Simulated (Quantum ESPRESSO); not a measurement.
# Carriers in Na3SF (invented, antiperovskite type)

Aim: where do the bands of Na3SF (invented, antiperovskite type) have their extrema, how heavy are electrons and holes, and what Seebeck coefficient follows?

Program: Quantum ESPRESSO 7.5. Level of theory: DFT PBEsol, scalar-relativistic, plane waves, GBRV ultrasoft pseudopotentials. Results are calculated unless marked as measured.

### 1. Set-up

The structure is cubic, space group Pm-3m (No. 221). The conventional cell has a = 5.720 Å, b = 5.720 Å, c = 5.720 Å, α = 90.00°, β = 90.00°, γ = 90.00°. Nearest to F lie 12 Na at 4.04 Å. Nearest to S lie 6 Na at 2.86 Å. Na has 2 S at 2.86 Å nearest. Farther neighbours and most contacts between anions are not listed.

As a file:

```cif
data_structure
_symmetry_space_group_name_H-M 'P 1'
_symmetry_Int_Tables_number 1
_cell_length_a 5.7200
_cell_length_b 5.7200
_cell_length_c 5.7200
_cell_angle_alpha 90.000
_cell_angle_beta 90.000
_cell_angle_gamma 90.000
_cell_volume 187.15
loop_
_atom_site_label
_atom_site_type_symbol
_atom_site_fract_x
_atom_site_fract_y
_atom_site_fract_z
_atom_site_occupancy
F1 F 0.00000 0.00000 0.00000 1
S2 S 0.50000 0.50000 0.50000 1
Na3 Na 0.50000 0.50000 0.00000 1
Na4 Na 0.50000 0.00000 0.50000 1
Na5 Na 0.00000 0.50000 0.50000 1
```

### 2. A first look on a coarse mesh

A cheap first run: it tells metal from semiconductor and sets the mesh and the occupations of what follows.

The input, probe.in:

```
&control
   calculation = 'scf'
   prefix = 'x'
   outdir = './tmp'
   pseudo_dir = './pseudo'
   tprnfor = .true.
   tstress = .true.
   verbosity = 'high'
/
&system
   ibrav = 0
   nat = 5
   ntyp = 3
   ecutwfc = 45.0
   ecutrho = 270.0
   occupations = 'smearing'
   smearing = 'gaussian'
   degauss = 0.01
/
&electrons
   conv_thr = 1.0d-07
   mixing_beta = 0.7
   electron_maxstep = 100
/
ATOMIC_SPECIES
 F      18.9984  F.upf
 S      32.0600  S.upf
 Na     22.9898  Na.upf
CELL_PARAMETERS angstrom
     5.720000000    0.000000000    0.000000000
     0.000000000    5.720000000    0.000000000
     0.000000000    0.000000000    5.720000000
ATOMIC_POSITIONS crystal
 F      0.000000000   0.000000000   0.000000000
 S      0.500000000   0.500000000   0.500000000
 Na     0.500000000   0.500000000   0.000000000
 Na     0.500000000   0.000000000   0.500000000
 Na     0.000000000   0.500000000   0.500000000
K_POINTS automatic
 4 4 4 0 0 0
```

On the command line:

```console
$ OMP_NUM_THREADS=1 mpirun -n 4 pw.x -nk 4 -in probe.in > probe.out
```

What it wrote:

```text
Program PWSCF v.7.5

     This program is part of the open-source Quantum ESPRESSO suite
     for quantum simulation of materials; please cite
         "P. Giannozzi et al., J. Phys.:Condens. Matter 21 395502 (2009);
         "P. Giannozzi et al., J. Phys.:Condens. Matter 29 465901 (2017);
         "P. Giannozzi et al., J. Chem. Phys. 152 154105 (2020);
     in publications or presentations arising from this work. More details at

     Message from routine setup:
     using ibrav=0 with symmetry is DISCOURAGED, use correct ibrav instead

     G-vector sticks info
     --------------------
     sticks:   dense  smooth     PW     G-vecs:    dense   smooth      PW
     Sum        2509    1669    489                94533    51483    8025

     Using Slab Decomposition

     bravais-lattice index     =            0
     lattice parameter (alat)  =      10.8092  a.u.
     unit-cell volume          =    1262.9457 (a.u.)^3
     number of atoms/cell      =            5
     number of atomic types    =            3
     number of electrons       =        40.00
     number of Kohn-Sham states=           24
     kinetic-energy cutoff     =      45.0000  Ry
     charge density cutoff     =     270.0000  Ry
     scf convergence threshold =      1.0E-07
     mixing beta               =       0.7000
     number of iterations used =            8  plain     mixing
     Exchange-correlation= SLA  PW   PSX  PSC
                           (   1   4  10   8   0   0   0)

     celldm(1)=  10.809233  celldm(2)=   0.000000  celldm(3)=   0.000000
     celldm(4)=   0.000000  celldm(5)=   0.000000  celldm(6)=   0.000000

     crystal axes: (cart. coord. in units of alat)
               a(1) = (   1.000000   0.000000   0.000000 )
               a(2) = (   0.000000   1.000000   0.000000 )
               a(3) = (   0.000000   0.000000   1.000000 )

     reciprocal axes: (cart. coord. in units 2 pi/alat)
               b(1) = (  1.000000  0.000000  0.000000 )
               b(2) = (  0.000000  1.000000  0.000000 )
               b(3) = (  0.000000  0.000000  1.000000 )

     PseudoPot. # 1 for F  read from file:
     ./pseudo/F.upf
     Pseudo is Ultrasoft, Zval =  7.0
     Using radial grid of  799 points,  4 beta functions with:
                l(1) =   0
                l(2) =   0
                l(3) =   1
                l(4) =   1
     Q(r) pseudized with  8 coefficients,  rinner =    0.950   0.950   0.950

     PseudoPot. # 2 for S  read from file:
     ./pseudo/S.upf
     Pseudo is Ultrasoft + core correction, Zval =  6.0
     Using radial grid of  907 points,  6 beta functions with:
                l(1) =   0
                l(2) =   0
                l(3) =   1
                l(4) =   1
                l(5) =   2
                l(6) =   2
     Q(r) pseudized with  8 coefficients,  rinner =    1.300   1.300   1.300
                                                       1.300   1.300

     PseudoPot. # 3 for Na read from file:
     ./pseudo/Na.upf
     Pseudo is Ultrasoft, Zval =  9.0
     Using radial grid of  819 points,  5 beta functions with:
                l(1) =   0
                l(2) =   0
                l(3) =   1
                l(4) =   1
                l(5) =   2
     Q(r) pseudized with  8 coefficients,  rinner =    1.250   1.250   1.250
                                                       1.250   1.250

     atomic species   valence    mass     pseudopotential
     F                 7.00    18.99840     F ( 1.00)
     S                 6.00    32.06000     S ( 1.00)
     Na                9.00    22.98980     Na( 1.00)

     48 Sym. Ops., with inversion, found

                                    s                        frac. trans.

      isym =  1     identity

 cryst.   s( 1) = (     1          0          0      )
                  (     0          1          0      )
                  (     0          0          1      )

 cart.    s( 1) = (  1.0000000  0.0000000  0.0000000 )
                  (  0.0000000  1.0000000  0.0000000 )
                  (  0.0000000  0.0000000  1.0000000 )

      isym =  2     180 deg rotation - cart. axis [0,0,1]

 cryst.   s( 2) = (    -1          0          0      )
                  (     0         -1          0      )
                  (     0          0          1      )

 cart.    s( 2) = ( -1.0000000  0.0000000  0.0000000 )
                  (  0.0000000 -1.0000000  0.0000000 )
                  (  0.0000000  0.0000000  1.0000000 )

      isym =  3     180 deg rotation - cart. axis [0,1,0]

 cryst.   s( 3) = (    -1          0          0      )
                  (     0          1          0      )
                  (     0          0         -1      )

 cart.    s( 3) = ( -1.0000000  0.0000000  0.0000000 )
                  (  0.0000000  1.0000000  0.0000000 )
                  (  0.0000000  0.0000000 -1.0000000 )

      isym =  4     180 deg rotation - cart. axis [1,0,0]

 cryst.   s( 4) = (     1          0          0      )
                  (     0         -1          0      )
                  (     0          0         -1      )

 cart.    s( 4) = (  1.0000000  0.0000000  0.0000000 )
                  (  0.0000000 -1.0000000  0.0000000 )
                  (  0.0000000  0.0000000 -1.0000000 )

      isym =  5     180 deg rotation - cart. axis [1,1,0]

 cryst.   s( 5) = (     0          1          0      )
[...]
cart.    s( 5) = (  0.0000000  1.0000000  0.0000000 )
[...]
isym =  6     180 deg rotation - cart. axis [1,-1,0]

 cryst.   s( 6) = (     0         -1          0      )
[...]
cart.    s( 6) = (  0.0000000 -1.0000000  0.0000000 )
[...]
isym =  7      90 deg rotation - cart. axis [0,0,-1]

 cryst.   s( 7) = (     0         -1          0      )
[...]
cart.    s( 7) = (  0.0000000  1.0000000  0.0000000 )
[...]
isym =  8      90 deg rotation - cart. axis [0,0,1]

 cryst.   s( 8) = (     0          1          0      )
[...]
cart.    s( 8) = (  0.0000000 -1.0000000  0.0000000 )
[...]
isym =  9     180 deg rotation - cart. axis [1,0,1]

 cryst.   s( 9) = (     0          0          1      )
[...]
cart.    s( 9) = (  0.0000000  0.0000000  1.0000000 )
[...]
isym = 10     180 deg rotation - cart. axis [-1,0,1]

 cryst.   s(10) = (     0          0         -1      )
[...]
cart.    s(10) = (  0.0000000  0.0000000 -1.0000000 )
[...]
-52.3238 -52.3234 -52.3233 -24.4330 -24.4329 -24.4329 -24.4317 -24.4317
   -24.4316 -24.3375 -24.3370 -24.3370 -19.4959 -11.1707  -1.9851  -1.7536
    -1.7536  -1.3352  -1.2707  -1.2707   1.2181   3.5399   4.1012   5.4344

     occupation numbers
     1.0000   1.0000   1.0000   1.0000   1.0000   1.0000   1.0000   1.0000
     1.0000   1.0000   1.0000   1.0000   1.0000   1.0000   1.0000   1.0000
     1.0000   1.0000   1.0000   1.0000   0.0000   0.0000   0.0000   0.0000

          k = 0.0000 0.0000-0.5000 (  6432 PWs)   bands (ev):

   -52.3237 -52.3235 -52.3233 -24.4329 -24.4323 -24.4323 -24.4322 -24.4322
   -24.4316 -24.3380 -24.3371 -24.3371 -19.4958 -11.1573  -2.1676  -1.7214
    -1.7214  -1.3914  -1.2928  -1.2928   1.9876   2.7677   4.6399   5.1168

     occupation numbers
     1.0000   1.0000   1.0000   1.0000   1.0000   1.0000   1.0000   1.0000
[...]
k = 0.0000 0.2500 0.2500 (  6458 PWs)   bands (ev):

[...]
occupation numbers
[...]
k = 0.0000 0.2500-0.5000 (  6404 PWs)   bands (ev):

[...]
occupation numbers
[...]
k = 0.0000-0.5000-0.5000 (  6416 PWs)   bands (ev):

[...]
occupation numbers
[...]
k = 0.2500 0.2500 0.2500 (  6430 PWs)   bands (ev):

[...]
occupation numbers
[...]
k = 0.2500 0.2500-0.5000 (  6424 PWs)   bands (ev):

[...]
occupation numbers
[...]
k = 0.2500-0.5000-0.5000 (  6456 PWs)   bands (ev):

[...]
occupation numbers
[...]
1.0000   1.0000   1.0000   1.0000   1.0000   1.0000   1.0000   1.0000
     1.0000   1.0000   1.0000   1.0000   0.0000   0.0000   0.0000   0.0000

          k =-0.5000-0.5000-0.5000 (  6488 PWs)   bands (ev):

   -52.3235 -52.3235 -52.3235 -24.4360 -24.4360 -24.4360 -24.4284 -24.4284
   -24.4284 -24.3502 -24.3319 -24.3319 -19.4956 -11.1044  -2.0518  -2.0518
    -2.0518  -1.3519  -1.3519  -1.3519   3.4236   3.4236   3.4236   4.8513

     occupation numbers
     1.0000   1.0000   1.0000   1.0000   1.0000   1.0000   1.0000   1.0000
     1.0000   1.0000   1.0000   1.0000   1.0000   1.0000   1.0000   1.0000
     1.0000   1.0000   1.0000   1.0000   0.0000   0.0000   0.0000   0.0000

     the Fermi energy is    -0.3675 ev

!    total energy              =    -358.27062981 Ry
     estimated scf accuracy    <       0.00000001 Ry
     smearing contrib. (-TS)   =      -0.00000000 Ry
     internal energy E=F+TS    =    -358.27062981 Ry

     The total energy is F=E-TS. E is the sum of the following terms:
     one-electron contribution =    -325.52469050 Ry
     hartree contribution      =     168.80591924 Ry
     xc contribution           =     -59.78631390 Ry
     ewald contribution        =    -141.76554465 Ry

     convergence has been achieved in  11 iterations

     Forces acting on atoms (cartesian axes, Ry/au):

     atom    1 type  1   force =     0.00000000    0.00000000    0.00000000
     atom    2 type  2   force =     0.00000000    0.00000000    0.00000000
     atom    3 type  3   force =     0.00000000    0.00000000    0.00000000
     atom    4 type  3   force =     0.00000000    0.00000000    0.00000000
     atom    5 type  3   force =     0.00000000    0.00000000    0.00000000
     The non-local contrib.  to forces
     atom    1 type  1   force =     0.00000000    0.00000000    0.00000000
     atom    2 type  2   force =     0.00000000    0.00000000    0.00000000
     atom    3 type  3   force =     0.00000000    0.00000000    0.00000000
     atom    4 type  3   force =     0.00000000    0.00000000    0.00000000
     atom    5 type  3   force =     0.00000000    0.00000000    0.00000000
     The ionic contribution  to forces
     atom    1 type  1   force =    -0.00000000   -0.00000000   -0.00000000
     atom    2 type  2   force =     0.00000000    0.00000000    0.00000000
     atom    3 type  3   force =     0.00000000    0.00000000   -0.00000000
     atom    4 type  3   force =     0.00000000   -0.00000000    0.00000000
     atom    5 type  3   force =    -0.00000000    0.00000000    0.00000000
     The local contribution  to forces
     atom    1 type  1   force =     0.00000000    0.00000000    0.00000000
[...]
The core correction contribution to forces
[...]
The Hubbard contrib.    to forces
[...]
atom    3 type  3   force =     0.00000000    0.00000000    0.00000000
     atom    4 type  3   force =     0.00000000    0.00000000    0.00000000
     atom    5 type  3   force =     0.00000000    0.00000000    0.00000000
     The SCF correction term to forces
     atom    1 type  1   force =     0.00000000   -0.00000000   -0.00000000
     atom    2 type  2   force =    -0.00000000   -0.00000000   -0.00000000
     atom    3 type  3   force =    -0.00000000    0.00000000   -0.00000000
     atom    4 type  3   force =    -0.00000000    0.00000000    0.00000000
     atom    5 type  3   force =     0.00000000    0.00000000   -0.00000000

     Total force =     0.000000     Total SCF correction =     0.000000

     Computing stress (Cartesian axis) and pressure

          total   stress  (Ry/bohr**3)                   (kbar)     P=      -32.93
  -0.00022384   0.00000000   0.00000000          -32.93        0.00        0.00
   0.00000000  -0.00022384   0.00000000            0.00      -32.93        0.00
   0.00000000   0.00000000  -0.00022384            0.00        0.00      -32.93

     kinetic stress (kbar)   5929.29      0.00      0.00
                                0.00   5929.29      0.00
                                0.00      0.00   5929.29

     local   stress (kbar)   8536.44      0.00      0.00
                                0.00   8536.44     -0.00
                                0.00     -0.00   8536.44

     nonloc. stress (kbar) -13440.04      0.00      0.00
                                0.00 -13440.04      0.00
                                0.00      0.00 -13440.04

     hartree stress (kbar)   6554.04      0.00     -0.00
                                0.00   6554.04     -0.00
                               -0.00     -0.00   6554.04

     exc-cor stress (kbar)  -1653.87      0.00      0.00
                                0.00  -1653.87      0.00
                                0.00      0.00  -1653.87

     corecor stress (kbar)   -454.62      0.00      0.00
                                0.00   -454.62      0.00
                                0.00      0.00   -454.62

     ewald   stress (kbar)  -5504.18      0.00      0.00
                                0.00  -5504.18      0.00
                                0.00      0.00  -5504.18

     hubbard stress (kbar)      0.00      0.00      0.00
                                0.00      0.00      0.00
                                0.00      0.00      0.00

     DFT-D   stress (kbar)      0.00      0.00      0.00
[...]
XDM     stress (kbar)      0.00      0.00      0.00
[...]
dft-nl  stress (kbar)      0.00      0.00      0.00
                                0.00      0.00      0.00
                                0.00      0.00      0.00

     TS-vdW  stress (kbar)      0.00      0.00      0.00
                                0.00      0.00      0.00
                                0.00      0.00      0.00

     MDB     stress (kbar)      0.00      0.00      0.00
                                0.00      0.00      0.00
                                0.00      0.00      0.00

     3D-RISM stress (kbar)      0.00      0.00      0.00
                                0.00      0.00      0.00
                                0.00      0.00      0.00

     Writing all to output data dir ./tmp/x.save/ :
     XML data file, charge density, pseudopotentials, collected wavefunctions

   JOB DONE.
```

Run time: 12 s. Hardware: 4 MPI ranks of Arm Neoverse V2, shared host; peak memory 0.19 GiB.

This step gave:

* free energy: -4874.5202 eV
* energy per atom: -974.9040 eV
* volume per atom: 37.43 Å³
* pressure: -3.293 GPa
* gap on the ground-state mesh: 1.968 eV

The cell starts stretched (-3.3 GPa), and the mesh shows a gap of 1.97 eV.

(Part 1 of 6 ends here.)

[Launcher and loader lines and one remark on files are left out of these logs.]

[Logs are printed without paths, hosts, clocks, repeated set-up lines and the standing remarks that a program may print on its own settings, such as how far it seeks lower states.]

[Hosts, paths, dates, database ids (printed as entryN), source tags and the programs' standing remarks are cut or masked in the printed files.]
